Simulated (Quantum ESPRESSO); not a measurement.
# Band extrema and thermoelectric coefficients of Ba2SO (invented, CuAu-ordered zincblende type)

Wanted: the gap, valleys, effective masses and constant-relaxation-time transport of Ba2SO (invented, CuAu-ordered zincblende type).

Method: DFT PBE, scalar-relativistic, plane waves, GBRV ultrasoft pseudopotentials, in Quantum ESPRESSO 7.5.

Report form: the programs' logs are mostly left out.

## (1) The starting structure

It takes space group P-4m2 (No. 115, tetragonal). Conventional cell: a = 4.825 Å, b = 4.825 Å, c = 6.824 Å, α = 90.00°, β = 90.00°, γ = 90.00°. Nearest to O lie 4 Ba at 2.95 Å. S has 4 Ba at 2.95 Å nearest. Nearest to Ba lie 2 O at 2.95 Å and 2 S at 2.95 Å. Farther neighbours and most contacts between anions are not listed.

Coordinates:

```cif
data_structure
_symmetry_space_group_name_H-M 'P-4m2'
_symmetry_Int_Tables_number 115
_cell_length_a 4.8255
_cell_length_b 4.8255
_cell_length_c 6.8243
_cell_angle_alpha 90.000
_cell_angle_beta 90.000
_cell_angle_gamma 90.000
_cell_volume 158.91
loop_
_atom_site_label
_atom_site_type_symbol
_atom_site_symmetry_multiplicity
_atom_site_Wyckoff_symbol
_atom_site_fract_x
_atom_site_fract_y
_atom_site_fract_z
_atom_site_occupancy
O1 O 1 a 0.00000 0.00000 0.00000 1
S1 S 1 c 0.50000 0.50000 0.50000 1
Ba1 Ba 2 g 0.00000 0.50000 0.25000 1
```

## (2) A first look on a coarse mesh

A cheap first run: it tells metal from semiconductor and sets the mesh and the occupations of what follows.

probe.in reads:

```
&control
   calculation = 'scf'
   prefix = 'x'
   outdir = './tmp'
   pseudo_dir = './pseudo'
   tprnfor = .true.
   tstress = .true.
   verbosity = 'high'
/
&system
   ibrav = 0
   nat = 4
   ntyp = 3
   ecutwfc = 45.0
   ecutrho = 270.0
   occupations = 'smearing'
   smearing = 'gaussian'
   degauss = 0.01
/
&electrons
   conv_thr = 1.0d-07
   mixing_beta = 0.7
   electron_maxstep = 100
/
ATOMIC_SPECIES
 O      15.9990  O.upf
 S      32.0600  S.upf
 Ba    137.3270  Ba.upf
CELL_PARAMETERS angstrom
     4.825490000    0.000000000    0.000000000
     0.000000000    4.825490000    0.000000000
     0.000000000    0.000000000    6.824280000
ATOMIC_POSITIONS crystal
 O      0.000000000   0.000000000   0.000000000
 S      0.500000000   0.500000000   0.500000000
 Ba     0.000000000   0.500000000   0.250000000
 Ba     0.500000000   0.000000000   0.750000000
K_POINTS automatic
 4 4 4 0 0 0
```

Started as:

```
$ OMP_NUM_THREADS=1 mpirun -n 4 pw.x -nk 4 -in probe.in > probe.out
```

Run time: 18 s. Hardware: 4 MPI ranks of Arm Neoverse V2, shared host; peak memory 0.24 GiB; 71 s of CPU time.

A gap read on the k-mesh alone can miss the band edges.

This step gave:

```yaml
free_energy: -2685.3691 eV
energy_per_atom: -671.3423 eV
volume_per_atom: 39.73 Å³
pressure: -2.560 GPa
gap_on_the_ground_state_mesh: 1.666 eV
```

Force by atom:

| atom | x (eV/Å) | y (eV/Å) | z (eV/Å) | size |
| --- | --- | --- | --- | --- |
| O1 | 0.00 | 0.00 | 0.00 | 0.00 |
| S2 | 0.00 | 0.00 | 0.00 | 0.00 |
| Ba3 | 0.00 | 0.00 | -1.78 | 1.78 |
| Ba4 | 0.00 | 0.00 | 1.78 | 1.78 |

The cell starts stretched (-2.6 GPa), and the mesh shows a gap of 1.67 eV.

## (3) Relaxing the structure

Gaps and masses hang on the geometry, which is therefore relaxed at this level first.

relax.in reads:

```
&control
   calculation = 'vc-relax'
   prefix = 'x'
   outdir = './tmp'
   pseudo_dir = './pseudo'
   tprnfor = .true.
   tstress = .true.
   forc_conv_thr = 2.0d-05
   etot_conv_thr = 1.0d-07
   nstep = 40
/
&system
   ibrav = 0
   nat = 4
   ntyp = 3
   ecutwfc = 45.0
   ecutrho = 270.0
   occupations = 'fixed'
   nbnd = 18
/
&electrons
   conv_thr = 1.0d-11
   mixing_beta = 0.7
   electron_maxstep = 100
/
&ions
/
&cell
   press_conv_thr = 0.1
/
ATOMIC_SPECIES
 O      15.9990  O.upf
 S      32.0600  S.upf
 Ba    137.3270  Ba.upf
CELL_PARAMETERS angstrom
     4.825490000    0.000000000    0.000000000
     0.000000000    4.825490000    0.000000000
     0.000000000    0.000000000    6.824280000
ATOMIC_POSITIONS crystal
 O      0.000000000   0.000000000   0.000000000
 S      0.500000000   0.500000000   0.500000000
 Ba     0.000000000   0.500000000   0.250000000
 Ba     0.500000000   0.000000000   0.750000000
K_POINTS automatic
 6 6 4 0 0 0
```

Started as:

```
$ OMP_NUM_THREADS=1 mpirun -n 4 pw.x -nk 4 -in relax.in > relax.out
```

The job ended after 7.6 min (4 MPI ranks; peak memory 0.25 GiB; 30 min of CPU time).

Relaxation path (22 of 24):

| step | energy less that of the first step (eV) | largest force (eV/Å) | volume (Å³) |
| --- | --- | --- | --- |
| 1 | 0.0000 | 1.7735 | 158.91 |
| 2 | -0.1561 | 1.6075 | 156.84 |
| 3 | -0.3679 | 1.3452 | 153.58 |
| 4 | -0.6264 | 0.9155 | 148.36 |
| 5 | -0.8412 | 0.1696 | 140.19 |
| 6 | -0.8562 | 0.1238 | 136.90 |
| 8 | -0.8583 | 0.0154 | 136.80 |
| 9 | -0.8588 | 0.0093 | 136.27 |
| 10 | -0.8588 | 0.0047 | 136.06 |
| 11 | -0.8588 | 0.0011 | 136.03 |
| 12 | -0.8588 | 0.0001 | 136.02 |
| 13 | -0.8588 | 0.0007 | 136.02 |
| 14 | -0.8588 | 0.0014 | 136.02 |
| 15 | -0.8588 | 0.0020 | 136.01 |
| 16 | -0.8588 | 0.0026 | 136.01 |
| 17 | -0.8589 | 0.0033 | 136.01 |
| 19 | -0.8589 | 0.0044 | 136.01 |
| 20 | -0.8589 | 0.0045 | 136.00 |
| 21 | -0.8589 | 0.0034 | 136.01 |
| 22 | -0.8589 | 0.0024 | 136.01 |
| 23 | -0.8589 | 0.0003 | 136.02 |
| 24 | -0.8548 | 0.0005 | 136.02 |

| conventional cell, symmetrised | before | after | change |
| --- | --- | --- | --- |
| a (Å) | 4.825 | 4.584 | -5.0 % |
| b (Å) | 4.825 | 4.584 | -5.0 % |
| c (Å) | 6.824 | 6.472 | -5.2 % |
| volume (Å³/atom) | 39.73 | 34.00 | -14.4 % |

The atoms that moved most (Å, as changes of fractional coordinates times the final cell):

| atom | dx | dy | dz | length |
| --- | --- | --- | --- | --- |
| Ba4 | 0.000 | 0.000 | 0.312 | 0.312 |
| Ba3 | 0.000 | 0.000 | -0.312 | 0.312 |

Numbers from this step:

```
free energy                  : -2686.2237 eV
energy per atom              : -671.5559 eV
volume per atom              : 34.00 Å³
pressure                     : 0.01367 GPa
gap on the ground-state mesh : 2.146 eV
```

The relaxation ends with a largest force of 4.7e-4 eV/Å.

## (4) Ground state

The self-consistent density of the unstrained cell, on which its band runs build.

scf.in reads:

```
&control
   calculation = 'scf'
   prefix = 'x'
   outdir = './tmp'
   pseudo_dir = './pseudo'
   tprnfor = .true.
   tstress = .true.
/
&system
   ibrav = 0
   nat = 4
   ntyp = 3
   ecutwfc = 45.0
   ecutrho = 270.0
   occupations = 'fixed'
   nbnd = 18
/
&electrons
   conv_thr = 1.0d-12
   mixing_beta = 0.7
   electron_maxstep = 100
/
ATOMIC_SPECIES
 O      15.9990  O.upf
 S      32.0600  S.upf
 Ba    137.3270  Ba.upf
CELL_PARAMETERS angstrom
     4.584309580    0.000000000    0.000000000
     0.000000000    4.584309580    0.000000000
     0.000000000    0.000000000    6.472043862
ATOMIC_POSITIONS crystal
 O      0.000000000   0.000000000   0.000000000
 S      0.500000000   0.500000000   0.500000000
 Ba     0.000000000   0.500000000   0.201868694
 Ba     0.500000000   0.000000000   0.798131306
K_POINTS automatic
 6 6 4 0 0 0
```

Started as:

```
$ OMP_NUM_THREADS=1 mpirun -n 4 pw.x -nk 4 -in scf.in > scf.out
```

Run time: 29 s. Hardware: 4 MPI ranks; peak memory 0.21 GiB; 1.9 min of CPU time.

At this level the gap is 2.15 eV on the k-mesh of the self-consistent run, which can miss the band edges.

## (5) Band mesh and path

A mesh of 12×12×10 points at fixed density shows where the extrema lie and feeds the interpolation.

nscf.in, as its differences from scf.in of step 4:

```diff
@@ -1,3 +1,4 @@
 &control
-   calculation = 'scf'
+  verbosity = 'high'
+   calculation = 'nscf'
    prefix = 'x'
@@ -5,6 +6,5 @@
    pseudo_dir = './pseudo'
-   tprnfor = .true.
-   tstress = .true.
 /
 &system
+  nbnd = 26
    ibrav = 0
@@ -15,5 +15,6 @@
    occupations = 'fixed'
-   nbnd = 18
 /
 &electrons
+  diago_full_acc = .true.
+  diago_thr_init = 1.0d-9
    conv_thr = 1.0d-12
@@ -36,2 +37,2 @@
 K_POINTS automatic
- 6 6 4 0 0 0
+ 12 12 10 0 0 0
```

Started as:

```
$ OMP_NUM_THREADS=1 mpirun -n 4 pw.x -nk 4 -in nscf.in > nscf.out
```

The job ended after 66 s (4 MPI ranks; peak memory 0.16 GiB).

Numbers from this step:

```yaml
gap_on_the_band_mesh: 2.146 eV
```

## (6) Bands along a path

Eigenvalues along a path through the zone show the dispersion between the points of the mesh.

A path through the symmetry points, for the eye.

bands.in, as its differences from nscf.in of step 5:

```diff
@@ -2,3 +2,3 @@
   verbosity = 'high'
-   calculation = 'nscf'
+   calculation = 'bands'
    prefix = 'x'
@@ -36,3 +36,12 @@
  Ba     0.500000000   0.000000000   0.798131306
-K_POINTS automatic
- 12 12 10 0 0 0
+K_POINTS crystal
+ 75
+   0.000000000  0.000000000  0.000000000 1
+   0.000000000  0.062500000  0.000000000 1
+   0.000000000  0.125000000  0.000000000 1
+   0.000000000  0.187500000  0.000000000 1
+   0.000000000  0.250000000  0.000000000 1
+   0.000000000  0.312500000  0.000000000 1
+   0.000000000  0.375000000  0.000000000 1
+   0.000000000  0.437500000  0.000000000 1
+      [... 67 more points cut here ...]
```

Started as:

```
$ OMP_NUM_THREADS=1 mpirun -n 4 pw.x -nk 4 -in bands.in > bands.out
```

Run time: 29 s. Hardware: 4 MPI ranks; peak memory 0.16 GiB.

The electronic bands at the labelled points (eV, zero at the Fermi or highest occupied level of the dense run; v1 is the highest filled band, c1 the lowest empty one):

| point | v4 | v3 | v2 | v1 | c1 | c2 | c3 | c4 |
| --- | --- | --- | --- | --- | --- | --- | --- | --- |
| Γ | -0.92 | -0.92 | -0.06 | -0.06 | 2.15 | 3.38 | 4.27 | 5.50 |
| halfway | -0.85 | -0.79 | -0.29 | -0.20 | 2.72 | 3.89 | 4.35 | 4.66 |
| X | -0.73 | -0.59 | -0.57 | -0.39 | 3.34 | 4.29 | 4.61 | 4.75 |
| halfway | -0.66 | -0.50 | -0.25 | -0.17 | 3.25 | 4.08 | 4.18 | 4.79 |
| M | -0.39 | -0.23 | -0.23 | 0.00 | 3.37 | 3.71 | 4.41 | 4.41 |
| halfway | -0.76 | -0.57 | -0.35 | -0.18 | 2.98 | 4.14 | 4.21 | 4.43 |
| Γ | -0.92 | -0.92 | -0.06 | -0.06 | 2.15 | 3.38 | 4.27 | 5.50 |
| halfway | -0.82 | -0.82 | -0.20 | -0.20 | 2.66 | 3.45 | 4.54 | 5.38 |
| Z | -0.62 | -0.62 | -0.42 | -0.42 | 3.33 | 3.79 | 4.36 | 4.82 |
| halfway | -0.69 | -0.64 | -0.52 | -0.45 | 3.52 | 3.88 | 4.66 | 5.41 |
| R | -0.75 | -0.62 | -0.56 | -0.48 | 3.34 | 4.80 | 5.00 | 5.12 |
| halfway | -0.69 | -0.67 | -0.49 | -0.24 | 3.23 | 4.31 | 4.36 | 4.39 |
| A | -0.66 | -0.66 | -0.41 | 0.00 | 3.34 | 3.80 | 3.89 | 3.89 |
| halfway | -0.72 | -0.65 | -0.56 | -0.39 | 3.37 | 4.32 | 4.59 | 4.73 |
| Z | -0.62 | -0.62 | -0.42 | -0.42 | 3.33 | 3.79 | 4.36 | 4.82 |
| jump to X | -0.73 | -0.59 | -0.57 | -0.39 | 3.34 | 4.29 | 4.61 | 4.75 |
| halfway | -0.75 | -0.59 | -0.57 | -0.44 | 3.36 | 4.65 | 4.67 | 4.87 |
| R | -0.75 | -0.62 | -0.56 | -0.48 | 3.34 | 4.80 | 5.00 | 5.12 |
| jump to M | -0.39 | -0.23 | -0.23 | 0.00 | 3.37 | 3.71 | 4.41 | 4.41 |
| halfway | -0.40 | -0.36 | -0.36 | 0.00 | 3.35 | 3.75 | 4.14 | 4.14 |
| A | -0.66 | -0.66 | -0.41 | 0.00 | 3.34 | 3.80 | 3.89 | 3.89 |

The path shows an indirect gap of 2.15 eV (valence top at A, conduction bottom at Γ). The least direct gap is 2.20 eV.

## (7) Curvature at the band edges

Central differences along 13 directions give the curvature at each extremum. Two step lengths are used, which the caption names.

Edit bands.in of step 6 so:

```diff
@@ -37,11 +37,11 @@
 K_POINTS crystal
- 75
+ 159
    0.000000000  0.000000000  0.000000000 1
-   0.000000000  0.062500000  0.000000000 1
-   0.000000000  0.125000000  0.000000000 1
-   0.000000000  0.187500000  0.000000000 1
-   0.000000000  0.250000000  0.000000000 1
-   0.000000000  0.312500000  0.000000000 1
-   0.000000000  0.375000000  0.000000000 1
-   0.000000000  0.437500000  0.000000000 1
-      [... 67 more points cut here ...]
+   0.005836924  0.000000000  0.000000000 1
+   0.000000000  0.005836924  0.000000000 1
+   0.000000000  0.000000000  0.008240462 1
+   0.004127329  0.004127329  0.000000000 1
+   0.004127329 -0.004127329  0.000000000 1
+   0.004127329  0.000000000  0.005826887 1
+   0.004127329  0.000000000 -0.005826887 1
+      [... 151 more points cut here ...]
```

Run time: 70 s. Hardware: 4 MPI ranks; peak memory 0.16 GiB; 4.6 min of CPU time.

Numbers from this step:

```yaml
gap: 2.146 eV
least_direct_gap_at_the_extrema: 2.204 eV
```

Principal masses from central differences at 0.008 and 0.03 1/Å; none where several bands meet, where no mass tensor could be fitted or where the gap at the point is too small for a parabola; 0.04 and 0.08 1/Å away from Γ, extrapolated to zero step, since the plane-wave count jumps with k. Band extrema:

| band | point | k1 | k2 | k3 | valleys in the zone | degeneracy | E - E_VBM (eV) | direct gap there (eV) | m1 (m_e) | m2 (m_e) | m3 (m_e) | DOS mass of one valley (m_e) | conductivity mass (m_e) | non-parabolicity (1/eV) |
| --- | --- | --- | --- | --- | --- | --- | --- | --- | --- | --- | --- | --- | --- | --- |
| conduction | Γ | 0 | 0 | 0 | 1 | 1 | 2.146 | 2.204 | 0.378 | 0.483 | 0.483 | 0.445 | 0.442 | - |
| valence | A | -0.5 | -0.5 | 0.5 | 1 | 1 | 0 | 3.339 | - | - | - | - | - | - |
| valence | Γ | 0 | 0 | 0 | 1 | 2 | -0.0581 | 2.204 | - | - | - | - | - | - |

Cartesian directions of the cell. Directional masses, by row:

| band | point | branch from the edge | offset from the edge (eV) | m along 100 (m_e) | m along 010 (m_e) | m along 001 (m_e) | m along 110 (m_e) | m along 101 (m_e) | m along 011 (m_e) | m along 111 (m_e) |
| --- | --- | --- | --- | --- | --- | --- | --- | --- | --- | --- |
| conduction | Γ | 1 | 0 | 0.483 | 0.483 | 0.378 | 0.483 | 0.424 | 0.424 | 0.442 |
| valence | A | 1 | 0 | 1.5 | 1.5 | - | 1.5 | 2.98 | 2.98 | 2.25 |
| valence | Γ | 1 | 0 | 2.62 | 2.62 | 1.48 | 3.29 | 1.89 | 1.89 | 2.35 |
| valence | Γ | 2 | 0 | 1.43 | 1.43 | 1.48 | 1.29 | 1.46 | 1.46 | 1.34 |

Band alignment, in eV, zero at the valence-band maximum:

|  | energy (eV) |
| --- | --- |
| conduction Γ | 2.15 |
| valence A | 0.00 |
| valence Γ | -0.06 |
| valence Γ | -0.06 |

The refined gap is 2.146 eV, within a few meV of the value on the ground-state mesh. Spin–orbit coupling is left out, and with these heavy atoms it can move the edges and change the masses.

(Part 1 of 2 ends here.)

[Launcher and loader lines and one remark on files are left out of these logs.]

[Logs are printed without paths, hosts, clocks, repeated set-up lines and the standing remarks that a program may print on its own settings, such as how far it seeks lower states.]

[Hosts, paths, dates, database ids (printed as entryN), source tags and the programs' standing remarks are cut or masked in the printed files.]
